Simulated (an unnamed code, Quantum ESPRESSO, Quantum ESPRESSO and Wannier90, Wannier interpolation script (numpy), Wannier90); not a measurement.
# Berry curvature and Hall response of 1 ML V on Ir(111), fcc site, 1 substrate layers

Aim: the intrinsic anomalous Hall and Nernst conductivities of 1 ML V on Ir(111), fcc site, 1 substrate layers, and how far they are converged.

Calculated with Quantum ESPRESSO and Wannier90; PBE, plane waves, spinors with spin–orbit coupling; Wannier interpolation.

### Step 1. Set-up

The cell holds 2 atoms: 1 Ir and 1 V. Its edges and angles: a = 2.709 Å, b = 2.709 Å, c = 16.194 Å, α = 90.0°, β = 90.0°, γ = 120.0°. pseudomorphic film on the measured substrate lattice, hard-sphere layer spacings, unrelaxed, 14 A of vacuum. Vacuum lies along c.

As a file:

```cif
data_structure
_symmetry_space_group_name_H-M 'P 1'
_symmetry_Int_Tables_number 1
_cell_length_a 2.7091
_cell_length_b 2.7091
_cell_length_c 16.1941
_cell_angle_alpha 90.000
_cell_angle_beta 90.000
_cell_angle_gamma 120.000
_cell_volume 102.93
loop_
_atom_site_label
_atom_site_type_symbol
_atom_site_fract_x
_atom_site_fract_y
_atom_site_fract_z
_atom_site_occupancy
Ir1 Ir 0.00000 0.00000 0.43226 1
V2 V 0.66667 0.33333 0.56774 1
```

 

### Step 2. SCF on spinors

Without spin–orbit coupling the anomalous Hall conductivity of a collinear magnet vanishes, so the run uses two-component states. It also sets the energy scale for the windows of the Wannier step. With the coupling on, the direction of the moments lowers the symmetry and decides which components may be finite.

Starting order: parallel moments, majority spin along (0.00, 0.00, 1.00).

Input file scf.in:

```
&control
  calculation = 'scf', prefix = 'w', outdir = './tmp', pseudo_dir = './pseudo'
/
&system
  ibrav = 0, nat = 2, ntyp = 2
  ecutwfc = 71
  occupations = 'smearing', smearing = 'fd', degauss = 0.003675
  nbnd = 55
  noncolin = .true., lspinorb = .true.
  starting_magnetization(1) = 0.088, angle1(1) = 0.0000, angle2(1) = 0.0000
  starting_magnetization(2) = 0.173, angle1(2) = 0.0000, angle2(2) = 0.0000
/
&electrons
  conv_thr = 1e-09, mixing_beta = 0.7, mixing_mode = 'plain', electron_maxstep = 100
/
CELL_PARAMETERS angstrom
 2.70906800 0.00000000 0.00000000
 -1.35453400 2.34612100 0.00000000
 0.00000000 0.00000000 16.19412000
ATOMIC_SPECIES
 Ir 1.0 Ir.upf
 V 1.0 V.upf
ATOMIC_POSITIONS crystal
 Ir 0.00000000 0.00000000 0.43225600
 V 0.66666700 0.33333300 0.56774400
K_POINTS automatic
 12 12 1 0 0 0
```

Started as:

```console
$ OMP_NUM_THREADS=1 mpirun -n 2 pw.x -nk 2 -in scf.in > scf.out
```

Output:

```text
[excerpt: banner, timings and solver notes left out]
Program PWSCF v.7.5 starts
     bravais-lattice index     =            0
     lattice parameter (alat)  =       5.1194  a.u.
     unit-cell volume          =     694.5832 (a.u.)^3
     number of atoms/cell      =            2
     number of atomic types    =            2
     number of electrons       =        30.00
     number of Kohn-Sham states=           55
     kinetic-energy cutoff     =      71.0000  Ry
     charge density cutoff     =     284.0000  Ry
     scf convergence threshold =      1.0E-09
     mixing beta               =       0.7000
     number of iterations used =            8  plain     mixing
     Exchange-correlation= PBE
                           (   1   4   3   4   0   0   0)
     Noncollinear calculation with spin-orbit
     celldm(1)=   5.119397  celldm(2)=   0.000000  celldm(3)=   0.000000
     celldm(4)=   0.000000  celldm(5)=   0.000000  celldm(6)=   0.000000
     crystal axes: (cart. coord. in units of alat)
               a(1) = (   1.000000   0.000000   0.000000 )
               a(2) = (  -0.500000   0.866025   0.000000 )
               a(3) = (   0.000000   0.000000   5.977746 )
     reciprocal axes: (cart. coord. in units 2 pi/alat)
               b(1) = (  1.000000  0.577350 -0.000000 )
               b(2) = (  0.000000  1.154701  0.000000 )
               b(3) = (  0.000000 -0.000000  0.167287 )
     PseudoPot. # 1 for Ir read from file:
     ./pseudo/Ir.upf
     Pseudo is Norm-conserving + core correction, Zval = 17.0
     Generated using ONCVPSP code by D. R. Hamann
     PseudoPot. # 2 for V  read from file:
     ./pseudo/V.upf
     Pseudo is Norm-conserving + core correction, Zval = 13.0
     Generated using ONCVPSP code by D. R. Hamann
     atomic species   valence    mass     pseudopotential
     Ir               17.00     1.00000     Ir( 1.00)
     V                13.00     1.00000     V ( 1.00)
      6 Sym. Ops. (no inversion) found
   Cartesian axes
     site n.     atom                  positions (alat units)
         1        Ir     tau(   1) = (   0.0000000   0.0000000   2.5839165  )
         2        V      tau(   2) = (   0.5000005   0.2886748   3.3938293  )
     number of k points=    31  Fermi-Dirac smearing, width (Ry)=  0.0037
                       cart. coord. in units 2pi/alat
        k(    1) = (   0.0000000   0.0000000   0.0000000), wk =   0.0069444
        k(    2) = (   0.0000000   0.0962251   0.0000000), wk =   0.0416667
[... cut ...]
     0.2065   0.3526   1.3372   1.5035   2.2420   2.3189   2.9816   3.0295
     3.6116   3.8155   3.9531   4.6417   6.1600   6.4951   7.0295   7.6800
     9.8189  10.2617  11.2700  11.4370  11.6786  11.9149  12.0964  12.2722
    12.8244  13.2693  13.6288  14.0621  14.2746  14.3359  14.5973
          k =-0.2500 0.5292 0.0000 (  7030 PWs)   bands (ev):
   -89.5860 -89.5402 -62.2167 -61.2920 -56.4696 -56.4590 -43.1731 -43.1237
   -42.8375 -42.8084 -36.5651 -36.3812 -35.8793 -35.3436 -35.1823 -34.9336
    -2.0811  -1.9979  -1.8485  -1.6415  -0.6969  -0.4501  -0.2624  -0.1955
     0.0138   0.2341   1.3723   1.6542   2.1960   2.6191   2.9441   3.3193
     3.6390   3.7784   3.8927   4.5882   7.5413   7.9587   8.7201   9.2658
     9.5983   9.8549  10.6155  11.2849  11.6350  12.1030  12.5310  13.0645
    13.5673  13.6248  13.8740  14.0395  14.1215  14.4503  14.6884
          k =-0.3333 0.5774 0.0000 (  7017 PWs)   bands (ev):
   -89.5845 -89.5387 -62.2133 -61.2885 -56.4738 -56.4631 -43.1784 -43.1258
   -42.8549 -42.8226 -36.5664 -36.3799 -35.9002 -35.3377 -35.1820 -34.9629
    -1.7588  -1.7103  -1.5218  -1.1341  -0.8970  -0.6192  -0.5366  -0.3032
    -0.1073  -0.0967   1.5115   1.5934   2.4888   2.5390   2.8620   3.3268
     3.4715   3.6665   3.8080   4.5323   8.3814   8.6636   9.4021   9.9897
    10.1178  10.4056  10.6048  10.7127  11.1598  11.8700  11.9243  12.5434
    13.2745  13.8157  14.3315  14.8021  14.9610  14.9985  15.5974
     the Fermi energy is     2.4288 ev
!    total energy              =    -378.21905198 Ry
     estimated scf accuracy    <          3.5E-10 Ry
     smearing contrib. (-TS)   =      -0.00146054 Ry
     internal energy E=F+TS    =    -378.21759145 Ry
     The total energy is F=E-TS. E is the sum of the following terms:
     one-electron contribution =   -1527.17750901 Ry
     hartree contribution      =     760.98919993 Ry
     xc contribution           =     -66.51868915 Ry
     ewald contribution        =     454.48940679 Ry
     total magnetization       =     0.00    -0.00     1.16 Bohr mag/cell
     absolute magnetization    =     1.35 Bohr mag/cell
     convergence has been achieved in  23 iterations
     XML data file, charge density, pseudopotentials, collected wavefunctions
     Called by init_run:
     Called by electrons:
     Called by c_bands:
     Called by *egterg:
     Called by h_psi:
                                        0.00s GPU  (    1818 calls)
     General routines
     Parallel routines
=------------------------------------------------------------------------------=
   JOB DONE.
=------------------------------------------------------------------------------=
=------------------------------------------------------------------------------=
   JOB DONE.
=------------------------------------------------------------------------------=
```

The job ended after 8.4 min (2 MPI ranks of Arm Neoverse V2, shared host; 17 min of CPU time).

This step gave:

* Fermi energy: 2.429 eV
* magnetization: 0, 0, 1.16 μB
* absolute magnetization: 1.35 μB

Spin moment in the sphere by atom:

| atom | x (μB) | y (μB) | z (μB) | size |
| --- | --- | --- | --- | --- |
| Ir1 | 0.000 | 0.000 | -0.084 | 0.084 |
| V2 | 0.000 | 0.000 | 0.908 | 0.908 |

The run ends ferromagnetic; some typed moments changed sign, turned or fell under 0.15 μB.

### Step 3. States along a path

A path that lies mostly off the mesh serves as the test of the interpolation.

Input file bands.in:

```
&control
  calculation = 'bands', prefix = 'w', outdir = './tmp', pseudo_dir = './pseudo', verbosity = 'low'
/
&system
  ibrav = 0, nat = 2, ntyp = 2
  ecutwfc = 71
  occupations = 'smearing', smearing = 'fd', degauss = 0.003675
  nbnd = 55
  noncolin = .true., lspinorb = .true.
  starting_magnetization(1) = 0.088, angle1(1) = 0.0000, angle2(1) = 0.0000
  starting_magnetization(2) = 0.173, angle1(2) = 0.0000, angle2(2) = 0.0000
/
&electrons
  conv_thr = 1e-09, mixing_beta = 0.7, mixing_mode = 'plain', electron_maxstep = 100, diago_full_acc = .true.
/
CELL_PARAMETERS angstrom
 2.70906800 0.00000000 0.00000000
 -1.35453400 2.34612100 0.00000000
 0.00000000 0.00000000 16.19412000
ATOMIC_SPECIES
 Ir 1.0 Ir.upf
 V 1.0 V.upf
ATOMIC_POSITIONS crystal
 Ir 0.00000000 0.00000000 0.43225600
 V 0.66666700 0.33333300 0.56774400
K_POINTS crystal_b
4
 0.00000000 0.00000000 0.00000000 10
 0.50000006 -0.00000008 0.00000000 10
 0.33333337 0.33333322 0.00000000 10
 0.00000000 0.00000000 0.00000000 10
```

Started as:

```console
$ OMP_NUM_THREADS=1 mpirun -n 2 pw.x -nk 2 -in bands.in > bands.out
```

Output:

```text
[excerpt: banner, timings and solver notes left out]
[banner, memory and clock lines left out]
     bravais-lattice index     =            0
     lattice parameter (alat)  =       5.1194  a.u.
     unit-cell volume          =     694.5832 (a.u.)^3
     number of atoms/cell      =            2
     number of atomic types    =            2
     number of electrons       =        30.00
     number of Kohn-Sham states=           55
     kinetic-energy cutoff     =      71.0000  Ry
     charge density cutoff     =     284.0000  Ry
     Exchange-correlation= PBE
[...]
-89.6352 -89.5905 -62.3275 -61.4041 -56.3302 -56.3223 -42.7596 -42.7276
   -42.6357 -42.5796 -36.4210 -36.2353 -35.4832 -35.2102 -34.9879 -34.5392
    -5.7882  -5.7479  -2.9666  -2.5723  -0.9034  -0.8693   0.0164   0.1275
     0.1528   0.3533   1.3296   1.7568   1.9247   1.9520   2.2056   2.3436
     2.6059   2.7999   3.0192   3.0331   3.4500   3.5144   3.9480   4.0574
     4.8170   4.8768   6.6338   6.9117   7.0949   7.2503   8.7249   8.9099
     9.9177  10.1579  12.7060  12.9566  13.9257  14.2222  17.4620
     XML data file, pseudopotentials, collected wavefunctions
                                        0.00s GPU  (    1222 calls)
                                        0.00s GPU  (    1222 calls)
```

Elapsed: 4.6 min, on 2 MPI ranks.

### Step 4. States on the Wannier mesh

This interface needs every point of a uniform mesh, without symmetry, and many empty states for the outer window.

Input file nscf.in:

```
&control
  calculation = 'nscf', prefix = 'w', outdir = './tmp', pseudo_dir = './pseudo', verbosity = 'low'
/
&system
  ibrav = 0, nat = 2, ntyp = 2
  ecutwfc = 71
  occupations = 'smearing', smearing = 'fd', degauss = 0.003675
  nbnd = 176
  noncolin = .true., lspinorb = .true.
  starting_magnetization(1) = 0.088, angle1(1) = 0.0000, angle2(1) = 0.0000
  starting_magnetization(2) = 0.173, angle1(2) = 0.0000, angle2(2) = 0.0000
  nosym = .true., noinv = .true.
/
&electrons
  conv_thr = 1e-09, mixing_beta = 0.7, mixing_mode = 'plain', electron_maxstep = 100, diago_full_acc = .true.
/
CELL_PARAMETERS angstrom
 2.70906800 0.00000000 0.00000000
 -1.35453400 2.34612100 0.00000000
 0.00000000 0.00000000 16.19412000
ATOMIC_SPECIES
 Ir 1.0 Ir.upf
 V 1.0 V.upf
ATOMIC_POSITIONS crystal
 Ir 0.00000000 0.00000000 0.43225600
 V 0.66666700 0.33333300 0.56774400
K_POINTS crystal
36
 0.0000000000 0.0000000000 0.0000000000 0.02777778
 0.0000000000 0.1666666667 0.0000000000 0.02777778
 0.0000000000 0.3333333333 0.0000000000 0.02777778
 ... (the rest of the uniform mesh)
```

Started as:

```console
$ OMP_NUM_THREADS=1 mpirun -n 2 pw.x -nk 2 -in nscf.in > nscf.out
```

Output:

```text
[excerpt: banner, timings and solver notes left out]
[banner, memory and clock lines left out]
     bravais-lattice index     =            0
     lattice parameter (alat)  =       5.1194  a.u.
     unit-cell volume          =     694.5832 (a.u.)^3
     number of atoms/cell      =            2
     number of atomic types    =            2
     number of electrons       =        30.00
     number of Kohn-Sham states=          176
     kinetic-energy cutoff     =      71.0000  Ry
     charge density cutoff     =     284.0000  Ry
[...]
37.8429  38.0864  38.4444  38.5293  38.6628  38.7580  38.9654  39.1780
    39.2471  39.4347  40.0332  40.3456  40.4130  40.5015  40.7180  40.7804
    41.2300  41.4732  41.7122  41.7836  41.9951  42.1695  42.4667  42.6611
    42.9475  43.3064  43.5049  43.7742  43.9825  44.3049  44.3764  44.5935
    44.8382  45.2042  45.2871  45.5327  45.6427  45.9798  46.2185  46.4995
     the Fermi energy is     2.5169 ev
     (compare with:     2.4288 eV, computed in scf)
     XML data file, pseudopotentials, collected wavefunctions
                                        0.00s GPU  (    1114 calls)
                                        0.00s GPU  (    1114 calls)
```

Elapsed: 24 min, on 2 MPI ranks; 48 min of CPU time.

### Step 5. The interface to Wannier90

Overlaps between neighbouring points give spreads and the position operator; the spin matrices serve the spin current.

Input file pw2wan.in:

```
&inputpp
  outdir = './tmp', prefix = 'w', seedname = 'w'
  write_mmn = .true., write_amn = .true., write_spn = .true., spn_formatted = .true.
/
```

Started as:

```console
$ OMP_NUM_THREADS=1 mpirun -n 2 pw2wannier90.x -in pw2wan.in > pw2wannier90.out
```

Output:

```text
[excerpt: banner, timings and solver notes left out]
[banner, memory and clock lines left out]
     Reading nscf_save data
     ./tmp/w.save/
     IMPORTANT: XC functional enforced from input :
     Exchange-correlation= PBE
                           (   1   4   3   4   0   0   0)
     Any further DFT definition will be discarded
     Please, verify this is what you really want
     Reading collected, re-writing distributed wavefunctions
      Spin CASE ( non-collinear )
  Wannier mode is: standalone
  -----------------
  *** Reading nnkp
  -----------------
[...]
0.000000    0.000000    2.583940  1  1  1    1.000000
[... cut ...]
  *** Compute  A projections
  Number of local k points =       36
  AMN calculated
  ---------------
  *** Compute  M
  ---------------
  Number of local k points =       36
  MMN calculated
  ------------------
  *** Compute  Spin
  ------------------
  Number of local k points =       36
  SPIN calculated
  *** Orbital terms are not computed
  *** SHC terms are not computed
  ----------------
  *** Write bands
  ----------------
  *** Plot info is not printed
  *** Parity info is not printed
  ------------
  *** Stop pp
  ------------
     Internal routines:
     Internal routines:
```

Run time: 2.1 min. Hardware: 2 MPI ranks.

### Step 6. Wannier90

Wannier90 first disentangles the subspace, then fixes the gauge.

Input file w.win:

```
num_wann = 36
num_bands = 160
exclude_bands = 1-16
dis_win_max = 42.08
dis_froz_max = 5.43
dis_num_iter = 200
dis_conv_tol = 1e-7
dis_mix_ratio = 0.8
num_iter = 200
conv_tol = 1e-6
conv_window = 4
num_print_cycles = 50
guiding_centres = true
spinors = true
spn_formatted = true
write_u_matrices = true
begin projections
f=0.000000,0.000000,0.432256:s;p;d
f=0.666667,0.333333,0.567744:s;p;d
end projections
begin unit_cell_cart
ang
 2.70906800 0.00000000 0.00000000
 -1.35453400 2.34612100 0.00000000
 0.00000000 0.00000000 16.19412000
end unit_cell_cart
begin atoms_frac
Ir 0.00000000 0.00000000 0.43225600
V 0.66666700 0.33333300 0.56774400
end atoms_frac
mp_grid = 6 6 1
begin kpoints
 0.0000000000 0.0000000000 0.0000000000
 0.0000000000 0.1666666667 0.0000000000
 0.0000000000 0.3333333333 0.0000000000
 ... (the rest of the uniform mesh)
end kpoints
```

Started as:

```console
$ OMP_NUM_THREADS=1 mpirun -n 2 wannier90.x w > wannier90.out
```

Output:

```text
[excerpt: banners, tables of k-points and intermediate centres left out]
                                    SYSTEM
                                    ------
                              Lattice Vectors (Ang)
                    a_1     2.709068   0.000000   0.000000
                    a_2    -1.354534   2.346121   0.000000
                    a_3     0.000000   0.000000  16.194120
                   Unit Cell Volume:     102.92661  (Ang^3)
                        Reciprocal-Space Vectors (Ang^-1)
                    b_1     2.319316   1.339058  -0.000000
                    b_2     0.000000   2.678116   0.000000
                    b_3     0.000000  -0.000000   0.387992
 *----------------------------------------------------------------------------*
 |   Site       Fractional Coordinate          Cartesian Coordinate (Ang)     |
 +----------------------------------------------------------------------------+
 | ir   1   0.00000   0.00000   0.43226   |    0.00000   0.00000   7.00001    |
 | v    1   0.66667   0.33333   0.56774   |    1.35454   0.78204   9.19411    |
 *----------------------------------------------------------------------------*
                                ------------
                                K-POINT GRID
[... cut ...]
  WF centre and spread   18  ( -0.135799, -0.107968,  7.010370 )     0.92205048
  WF centre and spread   19  (  2.044391,  1.947754, -6.871428 )     0.92980997
  WF centre and spread   20  (  2.037656,  1.951702, -6.866477 )     0.91871314
  WF centre and spread   21  (  1.354578,  0.782928, -5.735902 )     1.32408223
  WF centre and spread   22  (  1.354563,  0.782458, -5.622324 )     1.17892063
  WF centre and spread   23  (  0.664660,  1.947758, -6.871428 )     0.92980970
  WF centre and spread   24  (  0.671393,  1.951703, -6.866489 )     0.91865074
  WF centre and spread   25  (  1.354538, -1.549468, -6.871379 )     0.92992349
  WF centre and spread   26  (  1.354532, -1.557320, -6.866454 )     0.91888294
  WF centre and spread   27  (  1.354543,  0.783494, -7.084153 )     0.56223112
  WF centre and spread   28  (  1.354540,  0.782078, -7.063167 )     0.55550692
  WF centre and spread   29  (  1.354490,  0.793417, -6.971379 )     0.71773750
  WF centre and spread   30  (  1.354500,  0.794520, -6.975967 )     0.72995570
  WF centre and spread   31  (  1.354558,  0.768247, -6.971442 )     0.71764502
  WF centre and spread   32  (  1.354548,  0.768938, -6.975968 )     0.72994139
  WF centre and spread   33  (  1.354535,  0.785221, -7.006657 )     0.50078944
  WF centre and spread   34  (  1.354537,  0.785626, -7.005936 )     0.50076661
  WF centre and spread   35  (  1.354530,  0.778870, -7.006665 )     0.50077892
  WF centre and spread   36  (  1.354532,  0.778446, -7.005936 )     0.50075288
  Sum of centres and spreads ( 24.381339, 14.075943,  2.891762 )    33.57332633
         Spreads (Ang^2)       Omega I      =    28.628884454
        ================       Omega D      =     0.023741775
                               Omega OD     =     4.920697820
    Final Spread (Ang^2)       Omega Total  =    33.573324049
 Writing checkpoint file w.chk... done
 *---------------------------------------------------------------------------*
 |                               PLOTTING                                    |
 *---------------------------------------------------------------------------*
 *===========================================================================*
 *===========================================================================*
 All done: wannier90 exiting
```

Hardware: 2 MPI ranks.

Wannier90's subspace iteration was stopped at its cap, which is common practice; the check of the interpolation is the first test of the model.

Numbers from this step:

```
gauge-invariant spread : 28.63 Å²
diagonal spread        : 0.02374 Å²
off-diagonal spread    : 4.921 Å²
total spread           : 33.57 Å²
```

(Part 1 of 3 ends here.)

[Logs and program files are shortened in this print: banners, set-up blocks, solver, clock and traceback lines can be left out without a mark of their own.]

[Logs are printed without paths, hosts, clocks, repeated set-up lines and the standing remarks that a program may print on its own settings, such as how far it seeks lower states.]

[Hosts, paths, dates, database ids (printed as entryN), source tags and the programs' standing remarks are cut or masked in the printed files.]

[Where a cell is said to come from a database of computed structures, the database is the Materials Project.]

[Lattice constants of own cells that a recipe calls measured were typed without a cited source.]
